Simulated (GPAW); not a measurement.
# Screening of a field by 1T-SnI2 monolayer, part 3 of 3

Wanted: the out-of-plane polarisability of 1T-SnI2 monolayer.

GPAW 26.7.0; GPAW, PAW setups; layer in a repeated cell with vacuum, relaxation of atoms and in-plane cell (the session's first sound run).

So far. Step 9 (In a field): The dipole is now 0.113 e Å, against -2.0e-5 in the run without a field.

### 10. Field on

Level of this step: GPAW, PAW setups; slab in vacuum (GPAW).

run.py

```python
import json
import numpy as np
from ase import Atoms
from gpaw import GPAW, PW
from gpaw.external import ConstantElectricField

slab = Atoms(
    ['I', 'Sn', 'I'],
    positions=[
        [2.28119, 1.31705, 9.00000],
        [-0.00000, 0.00000, 10.85445],
        [0.00000, 2.63409, 12.70888]],
    cell=[[4.56238, 0.0, 0.0], [-2.28119, 3.95114, 0.0], [0.0, 0.0, 21.7089]],
    pbc=[True, True, False])

slab.calc = GPAW(mode=PW(400), xc='PBE', kpts={'size': (9, 9, 1), 'gamma': True},
                 occupations={'name': 'fermi-dirac', 'width': 0.05}, nbands='200%',
                 convergence={'density': 1e-05}, maxiter=200,
                 poissonsolver={'dipolelayer': 'xy'},
                 external=ConstantElectricField(0.3, [0, 0, 1]),
                 symmetry={'tolerance': 1e-3}, txt='slab.txt')
result = {}
energy = slab.get_potential_energy()
fermi = slab.calc.get_fermi_level()
v = slab.calc.get_electrostatic_potential().mean((0, 1)) - fermi
n = slab.calc.get_pseudo_density().mean((0, 1))
L = slab.cell[2, 2]
z = np.arange(len(v)) * L / len(v)
low, high = slab.positions[:, 2].min(), slab.positions[:, 2].max()
below, above = np.interp([low - 6.8, high + 6.8], z, v)
slopes = [np.interp(x, z, np.gradient(v, z)) for x in (low - 6.8, high + 6.8)]
eps = np.array([[slab.calc.get_eigenvalues(k, s) for k in range(len(slab.calc.get_ibz_k_points()))]
                for s in range(slab.calc.get_number_of_spins())]) - fermi
top, bottom = eps[eps < 0].max(), eps[eps > 0].min()
dipole = slab.get_dipole_moment()[2]
print(f'energy {energy:.4f} eV, Fermi level {fermi:.4f} eV, dipole {dipole:.5f} e A')
print(f'potential 6.8 A off the faces, from the Fermi level: lower {below:.4f} eV, upper {above:.4f} eV')
print(f'slope of the potential there: lower {slopes[0]:.5f}, upper {slopes[1]:.5f} eV/A')
print(f'nearest levels on the mesh: {top:.4f} and {bottom:.4f} eV')
print('magnetic moment', round(slab.get_magnetic_moment(), 3))
result.update(energy=energy, fermi=fermi, dipole=dipole, below=below, above=above, slopes=slopes, edges=[top, bottom],
              z=z.tolist(), v=v.tolist(), n=n.tolist(), positions=slab.positions.tolist(),
              forces=slab.get_forces(apply_constraint=False).tolist(), moments=slab.get_magnetic_moments().tolist())
json.dump(result, open('result.json', 'w'))
```

The run is started by

```
> OMP_NUM_THREADS=1 OPENBLAS_NUM_THREADS=1 python run.py
```

Output:

```text
energy -8.5402 eV, Fermi level -2.2113 eV, dipole 0.16932 e A
potential 6.8 A off the faces, from the Fermi level: lower 5.7621 eV, upper 4.0619 eV
slope of the potential there: lower 0.00009, upper 0.00017 eV/A
nearest levels on the mesh: -1.0861 and 0.9690 eV
magnetic moment 0.0
```

Elapsed: 84 s, on 1 thread of AMD EPYC 7R13 (Zen 3), shared host; peak memory 0.41 GiB.

Electrostatic potential energy of an electron (without an applied field's), less the Fermi level, planar mean against z:

```
z (Å)  electrostatic potential energy of an electron (without an applied field's), less the Fermi level, planar mean (eV)
    0                                                                                                                4.91
    1                                                                                                                5.76
    2                                                                                                                5.76
    3                                                                                                                5.76
    4                                                                                                                5.76
    5                                                                                                                5.76
    6                                                                                                                5.75
    7                                                                                                                5.62
    8                                                                                                                3.34
    9                                                                                                               -10.9
   10                                                                                                               -1.22
   11                                                                                                               -8.96
   12                                                                                                               -2.66
   13                                                                                                               -8.52
   14                                                                                                                3.13
   15                                                                                                                4.02
   16                                                                                                                4.06
   17                                                                                                                4.06
   18                                                                                                                4.06
   19                                                                                                                4.06
   20                                                                                                                4.06
   21                                                                                                                4.06
```

The dipole is now 0.169 e Å, against -2.0e-5 in the run without a field.

### 11. The series

The members are put on one axis.

This step: induced dipole against applied field (GPAW 26.7.0).

Dipole along the normal against field:

```
field (V/Å)  dipole along the normal (e·Å)
     -0.200                         -0.113
     -0.100                        -0.0564
     -0.050                        -0.0282
      0.000                        -2.0e-5
      0.050                         0.0282
      0.100                         0.0564
      0.200                          0.113
      0.300                          0.169
```

### 12. A changed run

One more run, with changed settings.

This step: GPAW, PAW setups; slab in vacuum (GPAW 26.7.0).

Changes to run.py since step 10:

```diff
@@ -4,3 +4,2 @@
 from gpaw import GPAW, PW
-from gpaw.external import ConstantElectricField
 
@@ -15,7 +14,6 @@
 
-slab.calc = GPAW(mode=PW(400), xc='PBE', kpts={'size': (9, 9, 1), 'gamma': True},
+slab.calc = GPAW(mode=PW(400), xc='PBE', kpts={'size': (1, 1, 1), 'gamma': True},
                  occupations={'name': 'fermi-dirac', 'width': 0.05}, nbands='200%',
-                 convergence={'density': 1e-05}, maxiter=200,
+                 convergence={'density': 1e-05}, maxiter=50,
                  poissonsolver={'dipolelayer': 'xy'},
-                 external=ConstantElectricField(0.3, [0, 0, 1]),
                  symmetry={'tolerance': 1e-3}, txt='slab.txt')
```

Output:

```text
energy -1.8838 eV, Fermi level -2.5746 eV, dipole -0.00002 e A
potential 6.8 A off the faces, from the Fermi level: lower 5.4645 eV, upper 5.4664 eV
slope of the potential there: lower -0.00004, upper 0.00004 eV/A
nearest levels on the mesh: -1.0708 and 1.0700 eV
magnetic moment 0.0
```

Wall time 5.9 s (1 thread); peak memory 0.21 GiB.

The run finished. A setting was moved off its sound value on purpose, so it serves as a test and not as the result.

The fault put into the input: one k-point (kpts = [1, 1]).

The two runs compared:

```
                    quantity  this run  sound run  difference
    upper work function (eV)    5.4664     4.8826       0.584
    lower work function (eV)    5.4645     4.8807       0.584
upper ionisation energy (eV)    6.5373     5.9939       0.543
```

One result that differs is the lower work function, 5.46 eV against 4.88 eV.

### 13. Results

| Item | Value |
| --- | --- |
| work function, both faces (Fermi level placed in the gap by the smearing) | 4.88 eV |
| ionisation energy from the upper face (highest filled level on the mesh) | 5.99 eV |
| electron affinity from the upper face (lowest empty Kohn-Sham level on the mesh) | 3.94 eV |
| dipole along the normal | -2.0e-5 e Å, near the numerical noise |
| induced dipole per field | 0.564 e Å per V/Å |
| out-of-plane polarisability per area, α/(ε0 A) | 5.66 Å |

The field induces 0.564 e Å per V/Å, a polarisable thickness α/(ε0 A) of 5.66 Å beside 3.71 Å between the outermost nuclei. A perfect conductor would give the distance between its two image planes; a dielectric of thickness t gives t(1 - 1/ε). The levels nearest the Fermi level on the mesh lie 2.06 eV apart, so the slab is gapped there: the smearing puts the Fermi level inside the gap, and from either face the ionisation energy is the work function plus 1.1 eV. Both are Kohn-Sham levels on the mesh, and semilocal gaps are too small, so the affinity tends to come out too large and the ionisation energy too small. The induced dipole is linear in the field over this range. With elements this heavy, spin-orbit coupling can move band edges by tenths of an eV. The layer's cell and atoms come from the relaxation; spin-orbit coupling and temperature are left out.

[Logs are printed without paths, hosts, clocks, repeated set-up lines and the standing remarks that a program may print on its own settings, such as how far it seeks lower states.]

[Hosts, paths, dates, database ids (printed as entryN), source tags and the programs' standing remarks are cut or masked in the printed files.]
